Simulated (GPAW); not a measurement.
# Calculated records

```xyz
3
Lattice="3.532 0.000 0.000 -1.766 3.059 0.000 0.000 0.000 21.350" Properties=species:S:1:pos:R:3 subject="Work function of 1T-TaSTe monolayer at several levels" method="GPAW, PAW setups; slab in vacuum (and 2 further levels or steps)" program="GPAW 26.7.0" settings_of_one_run="mode pw, cutoff 400 eV, PBE, k mesh (9, 9), fermi-dirac smearing, smearing width 0.05 eV, nbands 160, dipole on, probe 6.8 Å, vac 9 Å" cost="10 runs, 10 min in all on 1 thread of Arm Neoverse V2, shared host (the runs of this entry)" notes="The relaxation of atoms and cell ran in a fully periodic cell without the dipole layer, so the atoms of this polar layer felt a small spurious field. The cell holds an odd number of electrons, so without spin polarisation it must come out metallic and without a moment, whatever its true state. The layer’s cell and atoms come from the relaxation; spin-orbit coupling and temperature are left out." work_function_upper_and_lower_face="5.031 and 4.201 eV" dipole_along_the_normal="-0.0499 e Å"
Te    1.766    1.020    9.000
Ta    0.000    0.000   10.941
S     0.000    2.039   12.350
```

[Logs are printed without paths, hosts, clocks, repeated set-up lines and the standing remarks that a program may print on its own settings, such as how far it seeks lower states.]

[Hosts, paths, dates, database ids (printed as entryN), source tags and the programs' standing remarks are cut or masked in the printed files.]
